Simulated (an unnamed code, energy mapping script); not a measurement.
# Spin model of YNiO2 in the infinite layer structure from collinear orders

Aim: the exchange couplings of YNiO2 in the infinite layer structure from the energies of a few collinear orders, and the ordering temperature that they give.

Main program and level: unnamed code; PBE with U = 7 eV, J = 1 eV on Ni d, ortho-atomic projectors; plane waves, U on orthogonalised atomic orbitals unless named otherwise, collinear spin, no spin–orbit coupling.

## (1) The structure

It takes space group P4/mmm (No. 123, tetragonal). Conventional cell: a = 3.932 Å, b = 3.932 Å, c = 3.103 Å, α = 90.00°, β = 90.00°, γ = 90.00°. Y has 8 O at 2.50 Å nearest. Ni has 4 O at 1.97 Å nearest. O has 2 Ni at 1.97 Å and 4 Y at 2.50 Å nearest. infinite layer prototype, lattice guessed from radii. Farther neighbours and most contacts between anions are not listed.

As a file:

```cif
data_structure
_symmetry_space_group_name_H-M 'P 1'
_symmetry_Int_Tables_number 1
_cell_length_a 3.9324
_cell_length_b 3.9324
_cell_length_c 3.1031
_cell_angle_alpha 90.000
_cell_angle_beta 90.000
_cell_angle_gamma 90.000
_cell_volume 47.99
loop_
_atom_site_label
_atom_site_type_symbol
_atom_site_fract_x
_atom_site_fract_y
_atom_site_fract_z
_atom_site_occupancy
Y1 Y 0.50000 0.50000 0.50000 1
Ni2 Ni 0.00000 0.00000 0.00000 1
O3 O 0.50000 0.00000 0.00000 1
O4 O 0.00000 0.50000 0.00000 1
```

This cell was built for the study (infinite layer prototype, lattice guessed from radii), not taken from an experiment; the compound need not form in this structure.

The cell was relaxed beforehand in the unnamed code under PBE with U = 6 eV on Ni d, ortho-atomic projectors, from parallel moments.

With U and J typed apart the correction also acts on the shape of the shell and on Hund's coupling, which the single parameter U − J averages out.

## (2) One set of occupation matrices for all orders

A corrected shell can settle in several orbital fillings. One parallel run, with an occupation width a fifth wider than the orders use, therefore is to supply the occupation matrices. All orders start from them.

File input.yaml:

```yaml
crystal:
  lattice:
    - [3.932394766, 0.0, 0.0]
    - [0.0, 3.932394766, 0.0]
    - [0.0, 0.0, 3.103120039]
  atoms:
    - { symbol: "Y", position: [0.5, 0.5, 0.5] }
    - { symbol: Ni, position: [0.0, 0.0, 0.0], spin: 2.0 }
    - { symbol: O, position: [0.5, 0.0, 0.0] }
    - { symbol: O, position: [0.0, 0.5, 0.0] }
magnetization:
  spin_polarized: true
kpoints:
  mp_grid: { grid: [9, 9, 12] }
hamiltonian:
  xc: pbe
  hubbard:
    sites: [{ species: Ni, l: d, u: 7.0, j: 1.0 }]
    projectors: ortho-atomic
scf:
  occupations: { method: fermi_dirac, width: 0.06 }
output:
  eigenvalues: true
```

Started as:

```console
$ dft run input.yaml --threads 4 --pin off --max-ram 8192MiB --backend cpu --events-out ev --progress --plain --runs-dir out
```

Numbers of over 12 decimals in the logs are rounded to 6 here.

Output:

```text
Engine: dft, aarch64-unknown-linux-gnu
Pseudopotentials: kind: paw
Pseudopotential: Y, paw, valence charge 11, recommended cutoff 420 eV (normal), Y.paw
Pseudopotential: Ni, paw, valence charge 18, recommended cutoff 420 eV (normal), Ni.paw
Pseudopotential: O, paw, valence charge 6, recommended cutoff 420 eV (normal), O.paw
Functional definition: PBE
  parameter kappa = 0.804
  parameter beta = 0.066725
  exchange = pbe_x(kappa = kappa, mu = beta*pi^2/3)
  correlation = pbe_c(beta = beta)
Crystal: 4 atoms, lattice volume = 47.986 Å³
Basis set: ecut = 420 eV, 947 PW (Γ)
Bands: 26, of which v1, the nominal top of the filled ones, is band 21 counted from 1 (20 counted from 0)
Symmetry: 16 space group operations
Space group: P4/mmm (ITA 123), of the structure as read, at distance tolerance 3.6e-5 Å
Magnetic group: BNS 123.339 (UNI 999), of the structure as read, at distance tolerance 3.6e-5 Å
k-points: 105 of 972
Non-local potential: Y, projectors of the file, l = 0: 3, l = 1: 2, l = 2: 2, l = 3: 1
Non-local potential: Ni, projectors of the file, l = 0: 3, l = 1: 2, l = 2: 3, l = 3: 1
Non-local potential: O, projectors of the file, l = 0: 2, l = 1: 2, l = 2: 1
PAW form: soft (Blöchl's): semilocal exchange-correlation on the pseudo side does not see the compensation charge
PAW one-centre angular grid: Y, 590 points (default); XC on 64 Gauss nodes
PAW one-centre angular grid: Ni, 590 points (default); XC on 64 Gauss nodes
PAW one-centre angular grid: O, 110 points (default); XC on 64 Gauss nodes
Initial density: superposition of atomic densities (chi_scale 0.1, normalization cell, long waves kept (reshape's long-wave potential 0.00 eV rms))
Starting moments: Σ|m| = 2 μB on 1 of 4 sites
Initial wavefunctions: pseudopotential atomic-orbital guess
Functional: x = pbe(κ = 0.804, μ = 0.219515), c = pbe(β = 0.066725)
SCF iter   1: F=—  HF=-10826.631508 eV  |F-HF|=—  |Δ(HF+E_count)|=         —  Δρ=2.35e-1 (↑5.14e-2 ↓2.35e-1)  dr2=2.55e1  dr2_m=4.96e0  M=0.372 μB ∫|m|=0.454 μB  β_m=0.30  ethr=3.10e-3  ⟨swp⟩=5.2  Hψ=19493  notcnv=0
preconditioner: auto → Kerker (q_TF=auto, 2.658 Å⁻¹)  [metal: Δε(μ)=0.010 eV  Ē_g=13.840 eV  σ=0.060 eV  W_gap=0.04  n_scr=18 (ndim 8)  ℏωp=29.8 eV  f_vac=0.000  D(μ)=1.28/eV (n_scr^D=6)]
spin=Collinear: Kerker preconditioning applied to the charge; magnetization (m = ρ↑ − ρ↓) channel mixes plain (no charge-response kernel on spin).
SCF iter   2: F=—  HF=-10823.831299 eV  |F-HF|=—  |Δ(HF+E_count)|=    2.80e0  Δρ=6.53e-2 (↑3.86e-2 ↓6.53e-2)  dr2=1.20e0  dr2_m=8.93e-1  M=0.770 μB ∫|m|=0.931 μB  β_m=0.30  ethr=3.10e-3  ⟨swp⟩=3.0  Hψ=13823  notcnv=0  defer=197
[...]
SCF 1 converged in 16 iterations: F = -10824.980562 eV  dr2 = 1.87e-9
[...]
Symmetry: 8 space group operations
k-points: 147 of 972
[...]
Starting moments: Σ|m| = 2 μB on 1 of 4 sites; this step starts from the density that it was given
[...]
spin=Collinear: Kerker preconditioning applied to the charge; magnetization (m = ρ↑ − ρ↓) channel mixes plain (no charge-response kernel on spin).
[...]
SCF 2 converged in 4 iterations: F = -10824.980561 eV  dr2 = 4.20e-8
an SCF along what the orbitals of the run's state read of its open shells (or to have them read: on a GPU, or by another smearing), with 8 of the crystal's symmetry operations given up (147 k-points in place of 105), reached no lower state that the run goes on to. This is no proof of a minimum
SCF converged after 16 iterations
an eigenvalue changed by more than its tolerance at an iteration that met the thresholds in force, so the SCF went on 1 time: the last check found none over its tolerance
Magnetization: 0.9472 μB (20.9736 up, 20.0264 down)
Absolute magnetization: 1.0448 μB (∫|ρ↑−ρ↓|, with the PAW one-centre terms)
Spin contamination: 0.0277 ħ² per cell (⟨S²⟩ above its minimum at these occupations)
Per-site moments (μB) at R_I (Å): [(-0.00142212, 1.033168), (0.903656, 0.811056), (0.015772, 0.811056), (0.015772, 0.811056)]
Free energy (F): -10824.980562 eV
Harris-Foulkes:  -10824.980562 eV  (|F-HF|=7.28e-10)
Internal energy: -10824.974662 eV  (E = F + TS)
E sigma→0 (E₀):  -10824.977612 eV
Entropy (-TS):   -0.005900 eV (-1.475 meV/atom)
Fermi energy:    13.664584 eV
--- Per-component energies (eV) ---
  E_band       = -406.077309
  E_kinetic    = 938.261826
  E_local      = -5498.721112  (includes V_loc(G=0)·N_el)
  E_nonlocal   = 795.257079
  E_hartree    = 2272.711519
  E_xc         = -405.717472
  E_vxc        = -496.805958  (∫ρ·V_xc dr)
  E_hubbard    = 1.267356  (on-site DFT+U / exact-exchange correction)
  E_vhub       = -23.769984  (the Hubbard potential's part of the band-sum identity)
  E_paw        = -4780.345755  (= ΣΔE_a)
  E_vpaw       = -665.729519  (= ΣTr[D̂ρ^β])
  E_aug_tail   = 0.005350  (compensation charges beyond the density's cutoff)
  E_ewald      = -4147.693453
  E_smearing   = -0.005900  (= −TS)
  E_closure    = -0.000000  (closes the sum)
  Σ components = -10824.980562   (vs F -10824.980562, Δ=0.00e0)
--- DFT+U+J on-site energies (Liechtenstein; fll double counting; per corrected site; eV) ---
  site 1 (l=d): U=7.0000  J=1.0000  Tr N=8.7682  E_int=224.622841  E_dc=223.355485  E_U=1.267356
--- Band table (eV; the first three rows and the last of 210) ---
  k-point 0 ↑: bands = [... 17 lower, 10.4640, 10.5060, 10.5060, 10.6474, 13.0508, 15.1240, 16.5263, 16.8528, ... 1 higher]
  k-point 1 ↑: bands = [... 17 lower, 10.4035, 10.4271, 10.5422, 10.5422, 13.2974, 15.3124, 16.7870, 16.8723, ... 1 higher]
  k-point 2 ↑: bands = [... 17 lower, 10.1835, 10.5203, 10.5203, 10.7558, 14.0000, 15.8345, 16.9276, 17.4274, ... 1 higher]
  k-point 104 ↓: bands = [... 17 lower, 11.9014, 12.0396, 13.1094, 13.2225, 16.4550, 16.5237, 17.8902, 18.7594, ... 1 higher]
Occupation matrices written to <dir>
```

Elapsed: 19 s, on 4 threads of Arm Neoverse V2, shared host; peak memory 1.2 GiB.

Read from the output:

```
final state                       : ferromagnetic
electrons in the corrected shells : 8.768 e
largest moment                    : 0.904 μB
```

## (3) Parallel start in cell A (8 atoms)

The parallel order is the zero of energy for this cell and mesh.

File input.yaml:

```yaml
crystal:
  lattice:
    - [3.932394766, 0.0, 0.0]
    - [0.0, 3.932394766, 3.103120039]
    - [0.0, -3.932394766, 3.103120039]
  atoms:
    - { symbol: "Y", position: [0.5, 0.5, 0.0] }
    - { symbol: "Y", position: [0.5, 0.0, 0.5] }
    - { symbol: Ni, position: [0.0, 0.0, 0.0], spin: 2.0 }
    - { symbol: Ni, position: [0.0, 0.5, 0.5], spin: 2.0 }
    - { symbol: O, position: [0.5, 0.0, 0.0] }
    - { symbol: O, position: [0.5, 0.5, 0.5] }
    - { symbol: O, position: [0.0, 0.25, 0.75] }
    - { symbol: O, position: [0.0, 0.75, 0.25] }
magnetization:
  spin_polarized: true
kpoints:
  mp_grid: { grid: [9, 8, 8] }
hamiltonian:
  xc: pbe
  hubbard:
    sites:
      - { species: Ni, l: d, u: 7.0, j: 1.0 }
      - { site: 2, l: d, u: 7.0, j: 1.0, starting_ns: [{ spin: up, occupation_matrix: ni2_major }, { spin: down, occupation_matrix: ni2_minor }] }
      - { site: 3, l: d, u: 7.0, j: 1.0, starting_ns: [{ spin: up, occupation_matrix: ni2_major }, { spin: down, occupation_matrix: ni2_minor }] }
    projectors: ortho-atomic
    occupation_matrices:
      ni2_major:
        matrix:
          - [0.919, 0.0, 0.0, 0.0, 0.0]
          - [0.0, 0.98, 0.0, 0.0, 0.0]
          - [0.0, 0.0, 0.98, 0.0, 0.0]
          - [0.0, 0.0, 0.0, 0.972, 0.0]
          - [0.0, 0.0, 0.0, 0.0, 0.987]
      ni2_minor:
        matrix:
          - [0.864, 0.0, 0.0, 0.0, 0.0]
          - [0.0, 0.975, 0.0, 0.0, 0.0]
          - [0.0, 0.0, 0.975, 0.0, 0.0]
          - [0.0, 0.0, 0.0, 0.13, 0.0]
          - [0.0, 0.0, 0.0, 0.0, 0.986]
scf:
  occupations: { method: fermi_dirac, width: 0.05 }
output:
  eigenvalues: true
```

Output:

```text
[...]
Crystal: 8 atoms, lattice volume = 95.972 Å³
Basis set: ecut = 420 eV, 1895 PW (Γ)
Bands: 52, of which v1, the nominal top of the filled ones, is band 41 counted from 1 (40 counted from 0)
Symmetry: 16 space group operations
[...]
k-points: 105 of 576
[...]
Starting moments: Σ|m| = 4 μB on 2 of 8 sites
[...]
SCF iter   1: F=—  HF=-21655.458632 eV  |F-HF|=—  |Δ(HF+E_count)|=         —  Δρ=1.87e-1 (↑4.37e-2 ↓1.87e-1)  dr2=3.28e1  dr2_m=5.61e0  M=1.773 μB ∫|m|=1.805 μB  β_m=0.30  ethr=3.10e-3  ⟨swp⟩=5.9  Hψ=35662  notcnv=0  defer=12
[...]
SCF iter  15: F=—  HF=-21649.962090 eV  |F-HF|=—  |Δ(HF+E_count)|=   1.71e-4  Δρ=3.30e-4 (↑2.93e-4 ↓3.30e-4)  dr2=8.28e-7  dr2_m=8.55e-5  M=1.892 μB ∫|m|=2.092 μB  β_m=0.30  ethr=5.89e-10  ⟨swp⟩=2.9  Hψ=23969  notcnv=0  defer=856
[...]
spin-set hold released at iteration 15 (site moments' squared step at or under half its running peak, from the soft ceiling on): the magnetisation degrees of freedom join the quasi-Newton model from the next iteration; the mixer history was flushed
SCF iter  16: F=—  HF=-21649.962182 eV  |F-HF|=—  |Δ(HF+E_count)|=   9.16e-5  Δρ=2.69e-4 (↑2.56e-4 ↓2.69e-4)  dr2=1.37e-7  dr2_m=6.07e-5  M=1.892 μB ∫|m|=2.091 μB  β_m=0.63  ethr=5.89e-10  ⟨swp⟩=3.0  Hψ=22537  notcnv=0  defer=856
[...]
SCF iter  21: F=-21649.962300 eV  HF=-21649.962300 eV  |F-HF|=6.89e-9  |Δ(HF+E_count)|=   1.48e-8  Δρ=2.85e-6 (↑6.95e-7 ↓2.85e-6)  dr2=1.00e-8  dr2_m=1.88e-9  M=1.892 μB ∫|m|=2.083 μB  ethr=1.22e-10  ⟨swp⟩=1.5  Hψ=27254  notcnv=0
SCF 1 converged in 21 iterations: F = -21649.962300 eV  dr2 = 1.00e-8
[...]
SCF converged after 21 iterations
Magnetization: 1.8920 μB (41.9460 up, 40.0540 down)
Absolute magnetization: 2.0798 μB (∫|ρ↑−ρ↓|, with the PAW one-centre terms)
[...]
Per-site moments (μB) at R_I (Å): [(-0.000915291, 1.033168), (-0.000915291, 1.033168), (0.902712, 0.811056), (0.902712, 0.811056), (0.014573, 0.811056), (0.014573, 0.811056), (0.014240, 0.811056), (0.014240, 0.811056)]
Free energy (F): -21649.962300 eV
[...]
Internal energy: -21649.955772 eV  (E = F + TS)
E sigma→0 (E₀):  -21649.959036 eV
Entropy (-TS):   -0.006528 eV (-0.816 meV/atom)
Fermi energy:    13.678568 eV
[...]
--- Specified on-site occupations, and those of the state reported ---
  electrons in the specified blocks: 17.5360 specified, 17.5353 found
  site 3 (l=d) ↑: largest change of an orbital's occupation 0.0014; electrons 4.8380 specified, 4.8371 found; spectral distance 0.0014
[...]
site 2 (l=d) ↓: largest change of an orbital's occupation 0.0003; electrons 3.9300 specified, 3.9305 found; spectral distance 0.0003
[...]
--- Band table (eV; the first three rows and the last of 210) ---
  k-point 0 ↑: bands = [... 37 lower, 10.6451, 10.7541, 10.8591, 11.4382, 12.4238, 13.0496, 15.1214, 16.5278, ... 7 higher]
  k-point 1 ↑: bands = [... 37 lower, 10.7483, 10.7616, 10.8509, 11.3989, 12.3064, 13.2350, 15.3310, 16.7014, ... 7 higher]
  k-point 2 ↑: bands = [... 37 lower, 10.7233, 10.8270, 10.9485, 11.2853, 12.0292, 13.7593, 15.8601, 16.7875, ... 7 higher]
  k-point 104 ↓: bands = [... 37 lower, 12.1752, 12.2089, 13.0126, 15.5369, 16.7231, 16.7831, 17.0028, 17.3918, ... 7 higher]
Occupation matrices written to <dir>
```

It took 31 s on 4 threads; peak memory 1.1 GiB; 2 min of CPU time.

Spin moment in the sphere by atom:

| atom | spin moment in the sphere (μB) |
| --- | --- |
| Y1 | -0.001 |
| Y2 | -0.001 |
| Ni3 | 0.903 |
| Ni4 | 0.903 |
| O5 | 0.015 |
| O6 | 0.015 |
| O7 | 0.014 |
| O8 | 0.014 |

The run ends ferromagnetic.

## (4) Compensated +− start in cell A (8 atoms)

This order reverses 2 of the 2 neighbours at 3.10 Å, 2 of the 4 neighbours at 3.93 Å and 4 of the 8 neighbours at 5.01 Å, counted for an average magnetic atom.

input.yaml, as its differences from that of step 3:

```diff
@@ -9,3 +9,3 @@
     - { symbol: Ni, position: [0.0, 0.0, 0.0], spin: 2.0 }
-    - { symbol: Ni, position: [0.0, 0.5, 0.5], spin: 2.0 }
+    - { symbol: Ni, position: [0.0, 0.5, 0.5], spin: -2.0 }
     - { symbol: O, position: [0.5, 0.0, 0.0] }
@@ -24,3 +24,3 @@
       - { site: 2, l: d, u: 7.0, j: 1.0, starting_ns: [{ spin: up, occupation_matrix: ni2_major }, { spin: down, occupation_matrix: ni2_minor }] }
-      - { site: 3, l: d, u: 7.0, j: 1.0, starting_ns: [{ spin: up, occupation_matrix: ni2_major }, { spin: down, occupation_matrix: ni2_minor }] }
+      - { site: 3, l: d, u: 7.0, j: 1.0, starting_ns: [{ spin: up, occupation_matrix: ni2_minor }, { spin: down, occupation_matrix: ni2_major }] }
     projectors: ortho-atomic
```

Output:

```text
[...]
Crystal: 8 atoms, lattice volume = 95.972 Å³
Basis set: ecut = 420 eV, 1895 PW (Γ)
Bands: 52, of which v1, the nominal top of the filled ones, is band 41 counted from 1 (40 counted from 0)
Symmetry: 8 space group operations
[...]
k-points: 105 of 576
[...]
Starting moments: Σ|m| = 4 μB on 2 of 8 sites
Starting magnetic order: antiferromagnet; a translation exchanges its spin sublattices: spin-degenerate at every k-point
[...]
SCF iter   1: F=—  HF=-21655.656093 eV  |F-HF|=—  |Δ(HF+E_count)|=         —  Δρ=1.35e-1 (↑1.35e-1 ↓1.35e-1)  dr2=3.28e1  dr2_m=5.50e0  M=0.000 μB ∫|m|=1.773 μB  β_m=0.30  ethr=3.10e-3  ⟨swp⟩=5.8  Hψ=17486  notcnv=0  defer=50
[...]
spin=Collinear: Resta preconditioning applied to the charge; magnetization (m = ρ↑ − ρ↓) channel mixes plain (no charge-response kernel on spin).
SCF iter   2: F=—  HF=-21650.102411 eV  |F-HF|=—  |Δ(HF+E_count)|=    5.55e0  Δρ=5.29e-2 (↑5.29e-2 ↓5.29e-2)  dr2=2.17e0  dr2_m=1.72e0  M=0.000 μB ∫|m|=2.131 μB  β_m=0.30  ethr=3.10e-3  ⟨swp⟩=3.5  Hψ=12561  notcnv=0  defer=395
[...]
SCF iter  15: F=-21649.963530 eV  HF=-21649.963530 eV  |F-HF|=6.33e-9  |Δ(HF+E_count)|=   2.09e-7  Δρ=2.06e-6 (↑2.06e-6 ↓2.06e-6)  dr2=9.52e-9  dr2_m=6.88e-10  M=0.000 μB ∫|m|=2.224 μB  ethr=1.22e-10  ⟨swp⟩=8.7  Hψ=20471  notcnv=0
SCF 1 converged in 15 iterations: F = -21649.963530 eV  dr2 = 9.52e-9
[...]
SCF converged after 15 iterations
Magnetization: 0.0000 μB (41.0000 up, 41.0000 down)
Absolute magnetization: 2.2216 μB (∫|ρ↑−ρ↓|, with the PAW one-centre terms)
[...]
Per-site moments (μB) at R_I (Å): [(2.874914526275821e-16, 1.033168), (-2.874914526275821e-16, 1.033168), (0.960009, 0.811056), (-0.960009, 0.811056), (0.036238, 0.811056), (-0.036238, 0.811056), (-5.4706260748676735e-18, 0.811056), (1.2188539307039724e-17, 0.811056)]
Free energy (F): -21649.963530 eV
[...]
Internal energy: -21649.961434 eV  (E = F + TS)
E sigma→0 (E₀):  -21649.962482 eV
Entropy (-TS):   -0.002095 eV (-0.262 meV/atom)
Fermi energy:    13.240358 eV
[...]
--- Specified on-site occupations, and those of the state reported ---
  electrons in the specified blocks: 17.5360 specified, 17.5324 found
[...]
--- Band table (eV; the first three rows and the last of 210) ---
  k-point 0 ↑: bands = [... 37 lower, 10.7694, 10.9551, 11.7029, 12.5870, 13.2775, 15.2942, 16.4729, 16.7242, ... 7 higher]
  k-point 1 ↑: bands = [... 37 lower, 10.9156, 10.9461, 11.6670, 12.5638, 13.4033, 15.4810, 16.6414, 16.7381, ... 7 higher]
  k-point 2 ↑: bands = [... 37 lower, 10.9209, 11.1372, 11.5689, 12.4516, 13.8438, 15.9629, 16.7727, 16.8444, ... 7 higher]
  k-point 104 ↓: bands = [... 37 lower, 12.0836, 12.1018, 12.3426, 13.1734, 15.4885, 16.7400, 16.7879, 17.0729, ... 7 higher]
Occupation matrices written to <dir>
```

Elapsed: 12 s, on 4 threads; peak memory 1.1 GiB; 47 s of CPU time.

Spin moment in the sphere by atom:

| atom | spin moment in the sphere (μB) |
| --- | --- |
| Y1 | 0.000 |
| Y2 | 0.000 |
| Ni3 | 0.960 |
| Ni4 | -0.960 |
| O5 | 0.036 |
| O6 | -0.036 |
| O7 | 0.000 |
| O8 | 0.000 |

The run ends antiferromagnetic, 1.72 meV a magnetic atom below the parallel order of its cell (energies taken at zero occupation width, not the printed F).

## (5) Order 3: parallel, cell B of 8 atoms

The parallel order again, as the reference for this cell.

This run holds the same structure in another cell (a 3.932 → 3.103 Å, b 5.009 → 5.561 Å, c 5.009 → 5.561 Å, α 103.4 → 90.0°).

File input.yaml:

```yaml
crystal:
  lattice:
    - [0.0, 0.0, -3.103120039]
    - [3.932394766, 3.932394766, 0.0]
    - [3.932394766, -3.932394766, 0.0]
  atoms:
    - { symbol: "Y", position: [0.5, 0.5, 0.0] }
    - { symbol: "Y", position: [0.5, 0.0, 0.5] }
    - { symbol: Ni, position: [0.0, 0.0, 0.0], spin: 2.0 }
    - { symbol: Ni, position: [0.0, 0.5, 0.5], spin: 2.0 }
    - { symbol: O, position: [0.0, 0.25, 0.25] }
    - { symbol: O, position: [0.0, 0.75, 0.75] }
    - { symbol: O, position: [0.0, 0.25, 0.75] }
    - { symbol: O, position: [0.0, 0.75, 0.25] }
magnetization:
  spin_polarized: true
kpoints:
  mp_grid: { grid: [12, 7, 7] }
hamiltonian:
  xc: pbe
  hubbard:
    sites:
      - { species: Ni, l: d, u: 7.0, j: 1.0 }
      - { site: 2, l: d, u: 7.0, j: 1.0, starting_ns: [{ spin: up, occupation_matrix: ni2_major }, { spin: down, occupation_matrix: ni2_minor }] }
      - { site: 3, l: d, u: 7.0, j: 1.0, starting_ns: [{ spin: up, occupation_matrix: ni2_major }, { spin: down, occupation_matrix: ni2_minor }] }
    projectors: ortho-atomic
    occupation_matrices:
      ni2_major:
        matrix:
          - [0.919, 0.0, 0.0, 0.0, 0.0]
          - [0.0, 0.98, 0.0, 0.0, 0.0]
          - [0.0, 0.0, 0.98, 0.0, 0.0]
          - [0.0, 0.0, 0.0, 0.972, 0.0]
          - [0.0, 0.0, 0.0, 0.0, 0.987]
      ni2_minor:
        matrix:
          - [0.864, 0.0, 0.0, 0.0, 0.0]
          - [0.0, 0.975, 0.0, 0.0, 0.0]
          - [0.0, 0.0, 0.975, 0.0, 0.0]
          - [0.0, 0.0, 0.0, 0.13, 0.0]
          - [0.0, 0.0, 0.0, 0.0, 0.986]
scf:
  occupations: { method: fermi_dirac, width: 0.05 }
output:
  eigenvalues: true
```

Output:

```text
[...]
Crystal: 8 atoms, lattice volume = 95.972 Å³
Basis set: ecut = 420 eV, 1879 PW (Γ)
Bands: 52, of which v1, the nominal top of the filled ones, is band 41 counted from 1 (40 counted from 0)
Symmetry: 32 space group operations
[...]
k-points: 70 of 588
[...]
Starting moments: Σ|m| = 4 μB on 2 of 8 sites
[...]
k-point 1 ↑: bands = [... 37 lower, 10.8197, 10.9292, 11.8138, 11.8474, 13.1815, 13.9373, 15.3957, 15.4147, ... 7 higher]
  k-point 2 ↑: bands = [... 37 lower, 11.1722, 11.2280, 11.6539, 11.7744, 13.3908, 13.5020, 15.0109, 16.0431, ... 7 higher]
  k-point 69 ↓: bands = [... 37 lower, 11.7983, 12.9940, 13.0098, 15.9490, 16.7363, 16.7910, 16.9218, 17.0440, ... 7 higher]
Occupation matrices written to <dir>
[key lines of the parts left out:]
SCF converged after 20 iterations
Magnetization: 1.8705 μB (41.9353 up, 40.0647 down)
Free energy (F): -21649.965367 eV
Fermi energy:    13.710117 eV
```

Run time: 19 s. Hardware: 4 threads; peak memory 0.86 GiB.

The run ends ferromagnetic. For each magnetic atom its energy differs from the parallel run of the first cell by -1.61 meV, an error that one common reference would have brought in.

(Continued in part 2 of 3.)

[Logs and program files are shortened in this print: banners, set-up blocks, solver, clock and traceback lines can be left out without a mark of their own.]

[Logs are printed without paths, hosts, clocks, repeated set-up lines and the standing remarks that a program may print on its own settings, such as how far it seeks lower states.]

[Hosts, paths, dates, database ids (printed as entryN), source tags and the programs' standing remarks are cut or masked in the printed files.]

[Where a cell is said to come from a database of computed structures, the database is the Materials Project.]
